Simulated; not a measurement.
# Stack of 1T-CrSe2 under Sc2CS2 MXene, unshifted in a perpendicular field, part 3 of 4

Aim: how the stack of 1T-CrSe2 under Sc2CS2 MXene, unshifted screens a field along its normal, and what the field does to its bands. A positive field points along +c.

Plane-wave DFT, PBE-D3(BJ), built-in PAW (the session's first sound run).

So far. Step 6 (Single point, field 0.1 V/Å): The dipole is -0.00376 e·Å, 0.0760 e·Å from its value without field.

In doubt: Bader basins on short bonds can need a finer grid (step 8), which would bear on Bader charges.

## Step 7: Single point, field 0.2 V/Å

input.yaml

```yaml
crystal:
  lattice:
    - [3.580918176, 0.0, 0.0]
    - [-1.790459088, 3.1011661093, 0.0]
    - [0.0, 0.0, 28.3223435103]
  atoms:
    - { symbol: Se, position: [0.6666666667, 0.3333333333, 0.3177703143], spin: -0.07 }
    - { symbol: Cr, position: [0.0, 0.0, 0.3663590674], spin: 2.61 }
    - { symbol: Se, position: [0.3333333333, 0.6666666667, 0.413683846], spin: -0.03 }
    - { symbol: S, position: [0.3333333333, 0.6666666667, 0.4933851746], spin: 0.01 }
    - { symbol: Sc, position: [0.6666666667, 0.3333333333, 0.5474840122], spin: -0.01 }
    - { symbol: C, position: [0.0, 0.0, 0.5854427818], spin: -0.01 }
    - { symbol: Sc, position: [0.3333333333, 0.6666666667, 0.6340667431] }
    - { symbol: S, position: [0.6666666667, 0.3333333333, 0.6822296857], spin: -0.02 }
magnetization:
  spin_polarized: true
kpoints:
  mp_grid: { grid: [18, 18, 1] }
  band_path:
    path: [[0, 0, 0], [0.5, 0, 0], [0.33333333, 0.33333333, 0], [0, 0, 0]]
    npoints: 16
hamiltonian:
  xc: pbe
  dispersion: d3bj
scf:
  occupations: { method: fermi_dirac, width: 0.05 }
  convergence: { dr2_threshold: 1.0e-10 }
efield:
  axis: 3
  dipole_correction: true
  ramp_position: 0.9559
  ramp_width: 0.083
  amplitude: 0.2
output:
  write_potential: true
  write_density: true
  volumetric_format: npy
```

On the command line:

```
$ dft run input.yaml --threads 4 --pin off --max-ram 12288MiB --backend cpu --events-out ev --progress --plain --runs-dir out
```

Numbers of over 12 decimals in the logs are rounded to 6 here.

The program printed:

```text
[...]
Crystal: 8 atoms, lattice volume = 314.520 Å³
Basis set: ecut = 420 eV, 6041 PW (Γ)
Bands: 53, of which v1, the nominal top of the filled ones, is band 42 counted from 1 (41 counted from 0)
Symmetry: 6 space group operations
k-points: 37 of 324 (time reversal used)
[...]
Starting moments: Σ|m| = 2.76 μB on 7 of 8 sites
[...]
k-point 0 ↑: bands = [... 38 lower, 0.1687, 0.8265, 0.8587, 0.8587, 1.6804, 1.6804, 2.9257, 3.4651, ... 7 higher]
  k-point 1 ↑: bands = [... 38 lower, 0.1457, 0.6690, 0.8683, 1.0182, 1.4806, 1.6147, 2.9412, 3.3278, ... 7 higher]
  k-point 2 ↑: bands = [... 38 lower, 0.0375, 0.6033, 0.8753, 1.0092, 1.1618, 1.4561, 2.8074, 3.0418, ... 7 higher]
  k-point 36 ↓: bands = [... 38 lower, -0.2486, 0.3392, 0.5776, 1.3582, 2.5042, 3.0900, 3.2581, 3.7266, ... 7 higher]
[key lines of the parts left out:]
SCF converged after 17 iterations
Magnetization: 2.8041 μB (43.4020 up, 40.5980 down)
Free energy (F): -20650.483393 eV
Fermi energy:    0.978479 eV
Dipole field:    D = 0.041549 V/Å  (p = 0.072218 e·Å, saw-weighted, corrected)
```

Elapsed: 95 s, on 4 threads of Arm Neoverse V1, shared host; peak memory 1.6 GiB; 6.2 min of CPU time.

The dipole is 0.0722 e·Å, 0.152 e·Å from its value without field.

## Step 8: Single point, field 0.3 V/Å

input.yaml: that of step 7 with these lines changed.

```diff
@@ -30,6 +30,8 @@
   dipole_correction: true
-  ramp_position: 0.9559
-  ramp_width: 0.083
-  amplitude: 0.2
+  ramp_position: 0.9533
+  ramp_width: 0.088
+  amplitude: 0.3
 output:
+  dos: { projected: true, e_range: [-6, 5] }
+  bader: true
   write_potential: true
@@ -37 +39,2 @@
   volumetric_format: npy
+  elf: true
```

The program printed:

```text
[...]
Crystal: 8 atoms, lattice volume = 314.520 Å³
Basis set: ecut = 420 eV, 6041 PW (Γ)
Bands: 53, of which v1, the nominal top of the filled ones, is band 42 counted from 1 (41 counted from 0)
Symmetry: 6 space group operations
k-points: 37 of 324 (time reversal used)
[...]
Starting moments: Σ|m| = 2.76 μB on 7 of 8 sites
[...]
0     Se     -0.6194     0.0009    -0.0194
     1     Cr      1.0788     0.0017     2.8153
     2     Se     -0.3594     0.0002     0.0391
     3      S     -0.7647     0.0012     0.0080
     4     Sc      1.6733     0.0005    -0.0092
     5      C     -1.7932     0.0004    -0.0102
     6     Sc      1.6982     0.0004     0.0021
     7      S     -0.9135     0.0003    -0.0170
  estimated error of the sums over rays = 7.3e-4 e
[key lines of the parts left out:]
SCF converged after 17 iterations
Magnetization: 2.8087 μB (43.4044 up, 40.5956 down)
Free energy (F): -20650.494416 eV
Fermi energy:    0.980698 eV
Dipole field:    D = 0.085279 V/Å  (p = 0.148228 e·Å, saw-weighted, corrected)
```

Elapsed: 1.9 min, on 4 threads; peak memory 1.6 GiB.

The dipole is 0.148 e·Å, 0.228 e·Å from its value without field.

## Step 9: Response, atoms held

This step: plane-wave DFT, PBE-D3(BJ), built-in PAW; response to a field along the normal, atoms held.

The dipoles give the slope, and the difference of two potentials shows where the field is screened.

This step gave:

| Property | Result |
| --- | --- |
| equivalent conductor thickness p/(ε₀AE) | 12.38 Å |
| distance between the outer atoms | 10.32 Å |

Table of dipole of the cell by applied field:

```
applied field (V/Å)  dipole of the cell (e·Å)
             -0.050                    -0.118
              0.000                   -0.0797
              0.050                   -0.0417
              0.100                  -0.00376
              0.200                    0.0722
              0.300                     0.148
```

The total moment by applied field:

```
applied field (V/Å)  total moment (μB)
             -0.050               2.79
              0.000               2.79
              0.050               2.80
              0.100               2.80
              0.200               2.80
              0.300               2.81
```

Local field over the applied field, running mean. From the potentials at -0.05 and 0.05 V/Å; running mean over 2.5 Å. The local field over applied field by z:

```
z (Å)  local field over applied field
  4.5                           0.998
  5.0                           0.995
  5.5                           0.987
  6.0                           0.964
  6.5                           0.908
  7.0                           0.796
  7.5                           0.637
  8.0                           0.460
  8.5                           0.283
  9.0                           0.140
  9.5                          0.0579
 10.0                          0.0257
 10.5                          0.0134
 11.0                          0.0131
 11.5                          0.0114
 12.0                         0.00604
 12.5                         0.00224
 13.0                          9.1e-4
 13.5                         -7.9e-4
 14.0                         -6.9e-4
 14.5                          4.7e-4
 15.0                          5.2e-4
 15.5                         0.00120
 16.0                         0.00822
 16.5                          0.0181
 17.0                          0.0183
 17.5                          0.0154
 18.0                          0.0236
 18.5                          0.0380
 19.0                          0.0898
 19.5                           0.215
 20.0                           0.387
 20.5                           0.568
 21.0                           0.746
 21.5                           0.884
 22.0                           0.957
 22.5                           0.986
 23.0                           0.996
 23.5                           0.999
 24.0                           1.000
```

Electrons, planar mean, per unit field. Table of induced electron density by z:

z (Å), induced electron density (e/Å³ per V/Å) and a bar from the least value:
```
      4.5    0.00001 ###############
      5.0    0.00002 ################
      5.5    0.00006 ################
      6.0    0.00017 ################
      6.5    0.00047 #################
      7.0    0.00118 ####################
      7.5    0.00253 ##########################
      8.0    0.00351 ##############################
      8.5    0.00187 #######################
      9.0    0.00089 ###################
      9.5    0.00062 ##################
     10.0   -0.00070 #############
     10.5    0.00001 ###############
     11.0    0.00019 ################
     11.5    0.00022 ################
     12.0    0.00003 ################
     12.5    0.00001 ################
     13.0   -0.00012 ###############
     13.5   -0.00008 ###############
     14.0    0.00027 #################
     14.5   -0.00001 ###############
     15.0   -0.00011 ###############
     15.5   -0.00014 ###############
     16.0    0.00003 ################
     16.5    0.00016 ################
     17.0   -0.00055 #############
     17.5    0.00012 ################
     18.0    0.00065 ##################
     18.5   -0.00039 ##############
     19.0   -0.00057 #############
     19.5   -0.00078 ############
     20.0   -0.00374 
     20.5   -0.00334 ##
     21.0   -0.00157 #########
     21.5   -0.00058 #############
     22.0   -0.00019 ###############
     22.5   -0.00006 ###############
     23.0   -0.00002 ###############
     23.5    0.00000 ###############
     24.0    0.00000 ###############
```

By hand: between -0.05 and 0.05 V/Å the dipole changes by 0.07595 e·Å, a slope of 0.7595 e·Å²/V. A perfect conductor of thickness t has p = ε₀AEt, so t = 180.95 × 0.7595 / 11.105 = 12.38 Å (e/ε₀ = 180.95 V·Å, A in Å²).

The induced dipole is that of a conductor 12.38 Å thick.

## Step 10: Field on, atoms free, field 0.1 V/Å

This step: plane-wave DFT, PBE-D3(BJ), built-in PAW.

Now the atoms may follow the field. A weak field makes forces of meV/Å to tens of meV/Å, so the force tolerance is set well below the usual one.

input.yaml: that of step 8 with these lines changed.

```diff
@@ -17,6 +17,3 @@
 kpoints:
-  mp_grid: { grid: [18, 18, 1] }
-  band_path:
-    path: [[0, 0, 0], [0.5, 0, 0], [0.33333333, 0.33333333, 0], [0, 0, 0]]
-    npoints: 16
+  mp_grid: { grid: [12, 12, 1] }
 hamiltonian:
@@ -30,8 +27,9 @@
   dipole_correction: true
-  ramp_position: 0.9533
-  ramp_width: 0.088
-  amplitude: 0.3
+  ramp_position: 0.9559
+  ramp_width: 0.083
+  amplitude: 0.1
+relax:
+  f_tol: 0.001
+  max_steps: 60
 output:
-  dos: { projected: true, e_range: [-6, 5] }
-  bader: true
   write_potential: true
@@ -39,2 +37 @@
   volumetric_format: npy
-  elf: true
```

The program printed:

```text
[...]
Crystal: 8 atoms, lattice volume = 314.520 Å³
Basis set: ecut = 420 eV, 6041 PW (Γ), exchange–correlation on 48×48×384 points (8 copies of the dense FFT grid, shifted against one another)
Bands: 53, of which v1, the nominal top of the filled ones, is band 42 counted from 1 (41 counted from 0)
Symmetry: 6 space group operations
k-points: 19 of 144 (time reversal used)
[...]
Starting moments: Σ|m| = 2.76 μB on 7 of 8 sites
[...]
SCF iter   1: F=—  HF=-20645.607361 eV  |F-HF|=—  |Δ(HF+E_count)|=         —  Δρ=3.43e-2 (↑3.43e-2 ↓2.80e-2)  dr2=7.32e1  dr2_m=8.99e-2  M=2.017 μB ∫|m|=2.745 μB  β_m=1.00  ethr=3.10e-3  p=0.077 e·Å  D=4.44e-2 V/Å  ΔV_dip=-1.26 eV  dr2_dipole=2.15e1  V_vac-E_F(+/−)=6.93/5.65 eV  ⟨swp⟩=8.2  Hψ=7912  notcnv=0
[...]
SCF iter  24: F=-20650.481362 eV  HF=-20650.481362 eV  |F-HF|=1.02e-9  |Δ(HF+E_count)|=   1.68e-9  Δρ=7.69e-8 (↑5.50e-8 ↓7.69e-8)  dr2=3.22e-11  dr2_m=8.76e-12  M=2.784 μB ∫|m|=3.276 μB  ethr=1.00e-12  p=-0.004 e·Å  D=-2.17e-3 V/Å  ΔV_dip=0.06 eV  dr2_dipole=4.91e-12  V_vac-E_F(+/−)=7.35/4.76 eV  ⟨swp⟩=5.7  Hψ=9100  notcnv=0
[...]
SCF 1 converged in 24 iterations: F = -20650.481362 eV  dr2 = 3.22e-11
[...]
relax step   1: F+E_penalty+E_count = -20650.48136236 eV  Δ(F+E_penalty+E_count) = +0.000e0 eV  max|allowed force component| = 9.051e-3 eV/Å  Δτ_max = 0.0000 Å  (24 SCF iters, accepted)
[...]
SCF iter  14: F=-20650.481366 eV  HF=-20650.481366 eV  |F-HF|=5.86e-10  |Δ(HF+E_count)|=   2.30e-9  Δρ=1.29e-7 (↑1.29e-7 ↓1.23e-7)  dr2=4.02e-11  dr2_m=4.33e-11  M=2.787 μB ∫|m|=3.274 μB  ethr=1.00e-12  p=-0.004 e·Å  D=-2.02e-3 V/Å  ΔV_dip=0.06 eV  dr2_dipole=1.71e-11  V_vac-E_F(+/−)=7.34/4.76 eV  ⟨swp⟩=5.9  Hψ=9528  notcnv=0
[...]
SCF 2 converged in 14 iterations: F = -20650.481366 eV  dr2 = 4.02e-11
relax step   2: F+E_penalty+E_count = -20650.48136624 eV  Δ(F+E_penalty+E_count) = -3.881e-6 eV  max|allowed force component| = 9.168e-3 eV/Å  Δτ_max = 0.0029 Å  (14 SCF iters, accepted)
SCF iter   1: F=—  HF=-20650.481219 eV  |F-HF|=—  |Δ(HF+E_count)|=         —  Δρ=2.69e-5 (↑2.69e-5 ↓2.38e-5)  dr2=1.18e-5  dr2_m=3.97e-7  M=2.786 μB ∫|m|=3.274 μB  β_m=1.00  ethr=1.57e-7  p=-0.004 e·Å  D=-2.02e-3 V/Å  ΔV_dip=0.06 eV  dr2_dipole=1.44e-8  V_vac-E_F(+/−)=7.34/4.76 eV  ⟨swp⟩=2.2  Hψ=3297  notcnv=0  defer=145
[...]
SCF iter  14: F=-20650.481372 eV  HF=-20650.481372 eV  |F-HF|=6.55e-11  |Δ(HF+E_count)|=  7.46e-10  Δρ=2.83e-8 (↑2.83e-8 ↓2.66e-8)  dr2=2.51e-12  dr2_m=1.98e-12  M=2.786 μB ∫|m|=3.275 μB  ethr=1.00e-12  p=-0.004 e·Å  D=-2.06e-3 V/Å  ΔV_dip=0.06 eV  dr2_dipole=2.35e-13  V_vac-E_F(+/−)=7.34/4.76 eV  ⟨swp⟩=7.5  Hψ=8927  notcnv=0
[...]
SCF 3 converged in 14 iterations: F = -20650.481372 eV  dr2 = 2.51e-12
relax step   3: F+E_penalty+E_count = -20650.48137190 eV  Δ(F+E_penalty+E_count) = -5.656e-6 eV  max|allowed force component| = 1.189e-3 eV/Å  Δτ_max = 0.0011 Å  (14 SCF iters, accepted)
SCF iter   1: F=—  HF=-20650.481372 eV  |F-HF|=—  |Δ(HF+E_count)|=         —  Δρ=2.01e-6 (↑2.01e-6 ↓1.46e-6)  dr2=8.39e-8  dr2_m=3.41e-9  M=2.786 μB ∫|m|=3.275 μB  β_m=1.00  ethr=3.44e-10  p=-0.004 e·Å  D=-2.06e-3 V/Å  ΔV_dip=0.06 eV  dr2_dipole=1.40e-8  V_vac-E_F(+/−)=7.34/4.76 eV  ⟨swp⟩=3.0  Hψ=4806  notcnv=0  defer=145
[...]
SCF iter   6: F=-20650.481372 eV  HF=-20650.481372 eV  |F-HF|=5.02e-10  |Δ(HF+E_count)|=   3.22e-9  Δρ=9.61e-8 (↑9.40e-8 ↓9.61e-8)  dr2=5.90e-11  dr2_m=2.14e-11  M=2.786 μB ∫|m|=3.275 μB  ethr=1.00e-12  p=-0.004 e·Å  D=-2.06e-3 V/Å  ΔV_dip=0.06 eV  dr2_dipole=2.61e-11  V_vac-E_F(+/−)=7.34/4.76 eV  ⟨swp⟩=5.4  Hψ=8989  notcnv=0
[...]
SCF 4 converged in 6 iterations: F = -20650.481372 eV  dr2 = 5.90e-11
relax step   4: F+E_penalty+E_count = -20650.48137199 eV  Δ(F+E_penalty+E_count) = -8.909e-8 eV  max|allowed force component| = 5.891e-4 eV/Å  Δτ_max = 0.0001 Å  (6 SCF iters, accepted)
[...]
the band table was solved once a step of the walk had ended and its energy, with any forces and stress, was formed, with the checks that follow a solve (10850 applications of the Hamiltonian). They found nothing against the state; the energy, forces and stress were not computed again (output.eigenvalues in the input reference)
[...]
SCF converged after 6 iterations
Stability not checked: this state was not tested for a lower state beside it, because the mixer in use, unlike msr1, does not test its closes by its own steps (another_mixer; see scf.mixing.algorithm and scf.lower_state_search)
Magnetization: 2.7857 μB (43.3929 up, 40.6071 down)
Absolute magnetization: 3.2684 μB (∫|ρ↑−ρ↓|, with the PAW one-centre terms)
[...]
Per-site moments (μB) at R_I (Å): [(-0.068853, 1.024517), (2.606563, 1.016293), (-0.029011, 0.931192), (0.00798728, 0.931192), (-0.00720591, 0.961163), (-0.011782, 0.961163), (0.00132764, 1.021409), (-0.016321, 1.021409)]
Free energy (F): -20650.481372 eV
[...]
Internal energy: -20650.448445 eV  (E = F + TS)
E sigma→0 (E₀):  -20650.464909 eV
Entropy (-TS):   -0.032927 eV (-4.116 meV/atom)
Fermi energy:    0.976536 eV
Dipole field:    D = -0.002053 V/Å  (p = -0.003569 e·Å, saw-weighted, corrected)
Work function:   not extracted (applied field tilts the vacuum); planar V_es + V_field profile in the machine report
[...]
--- Forces (eV/Å), atoms counted from 1 ---
  atom   1  Se     0.00000000     0.00000000    -0.00005800
  atom   2  Cr    -0.00000000    -0.00000000     0.00014922
  atom   3  Se    -0.00000000    -0.00000000    -0.00042693
  atom   4  S      0.00000000     0.00000000     0.00027952
  atom   5  Sc    -0.00000000    -0.00000000     0.00047619
  atom   6  C      0.00000000     0.00000000    -0.00058934
  atom   7  Sc    -0.00000000    -0.00000000     0.00025987
  atom   8  S     -0.00000000    -0.00000000    -0.00009250
  max |Σ_I F_I| component: 1.98e-6 eV/Å
--- Band table (eV; the first three rows and the last of 38) ---
  k-point 0 ↑: bands = [... 38 lower, 0.1807, 0.8259, 0.8611, 0.8611, 1.6829, 1.6829, 2.9300, 3.4655, ... 7 higher]
  k-point 1 ↑: bands = [... 38 lower, 0.1037, 0.6305, 0.8771, 1.0740, 1.2858, 1.5451, 2.9149, 3.1780, ... 7 higher]
  k-point 2 ↑: bands = [... 38 lower, 0.0083, 0.4255, 0.7168, 0.8426, 1.1665, 1.2686, 2.4903, 2.8543, ... 7 higher]
  k-point 18 ↓: bands = [... 38 lower, -0.2530, 0.3318, 0.5760, 1.3593, 2.5053, 3.0915, 3.2593, 3.7297, ... 7 higher]
--- Relaxed structure (4 steps of the walk, 4 accepted, 0 SCFs on fresh bases) ---
  F+E_penalty+E_count = -20650.48137199 eV   max|allowed force component| = 5.891e-4 eV/Å
  atoms:
    - { symbol: Se, position: [0.666667, 0.333333, 0.317789] }
    - { symbol: Cr, position: [0, 0, 0.366385] }
    - { symbol: Se, position: [0.333333, 0.666667, 0.413698] }
    - { symbol: S, position: [0.333333, 0.666667, 0.493404] }
    - { symbol: Sc, position: [0.666667, 0.333333, 0.547499] }
    - { symbol: C, position: [0, 0, 0.585445] }
    - { symbol: Sc, position: [0.333333, 0.666667, 0.634044] }
    - { symbol: S, position: [0.666667, 0.333333, 0.682158] }
```

The job ended after 1.8 min (4 threads; peak memory 1.1 GiB).

No atom moved by 0.005 Å in the relaxation.

Numbers from this step:

```
energy at zero smearing : -20650.4649 eV
total moment            : 2.786 μB
site moments            : -0.06885, 2.607, -0.02901, 0.007987, -0.007206, -0.01178, 0.001328, -0.01632 μB
dipole along the normal : -0.003569 e·Å
```

The relaxation took 4 steps and lowered the energy by 9.6e-6 eV; the largest force on the free atoms ends at 5.9e-4 eV/Å.

The dipole is -0.00357 e·Å, 0.0761 e·Å from its value without field.

## Step 11: Field on, atoms free, field -0.1 V/Å

The opposite sign, again from the field-free geometry; the difference of the two cancels what relaxes without a field.

input.yaml: that of step 10 with these lines changed.

```diff
@@ -29,3 +29,3 @@
   ramp_width: 0.083
-  amplitude: 0.1
+  amplitude: -0.1
 relax:
```

The program printed:

```text
[...]
Crystal: 8 atoms, lattice volume = 314.520 Å³
Basis set: ecut = 420 eV, 6041 PW (Γ), exchange–correlation on 48×48×384 points (8 copies of the dense FFT grid, shifted against one another)
Bands: 53, of which v1, the nominal top of the filled ones, is band 42 counted from 1 (41 counted from 0)
Symmetry: 6 space group operations
[...]
- { symbol: Cr, position: [0, 0, 0.366326] }
    - { symbol: Se, position: [0.333333, 0.666667, 0.413666] }
    - { symbol: S, position: [0.333333, 0.666667, 0.493362] }
    - { symbol: Sc, position: [0.666667, 0.333333, 0.547467] }
    - { symbol: C, position: [0, 0, 0.585446] }
    - { symbol: Sc, position: [0.333333, 0.666667, 0.634096] }
    - { symbol: S, position: [0.666667, 0.333333, 0.682314] }
[key lines of the parts left out:]
SCF converged after 6 iterations
Magnetization: 2.7680 μB (43.3840 up, 40.6160 down)
Free energy (F): -20650.497325 eV
Fermi energy:    0.969111 eV
Dipole field:    D = -0.089743 V/Å  (p = -0.155987 e·Å, saw-weighted, corrected)
```

Wall time 1.8 min (4 threads); peak memory 1 GiB; 7.1 min of CPU time.

Hardly anything moved in the relaxation; the energy changed by under 0.2 meV an atom.

This step gave:

* energy at zero smearing: -20650.4806 eV
* total moment: 2.768 μB
* site moments: -0.07068, 2.604, -0.02982, 0.007508, -0.007795, -0.01490, 0.001307, -0.01859 μB
* dipole along the normal: -0.1560 e·Å

The relaxation took 4 steps and lowered the energy by 1.3e-5 eV; the largest force on the free atoms ends at 7.2e-4 eV/Å.

The dipole is -0.156 e·Å, -0.0763 e·Å from its value without field.

(Part 3 of 4 ends here.)

[Logs are printed without paths, hosts, clocks, repeated set-up lines and the standing remarks that a program may print on its own settings, such as how far it seeks lower states.]

[Hosts, paths, dates, database ids (printed as entryN), source tags and the programs' standing remarks are cut or masked in the printed files.]

[Maps of the electrostatic potential energy from the program leave out the sawtooth potential of an applied field or a dipole correction, so their vacuum need not be flat; planar profiles and work functions include it.]
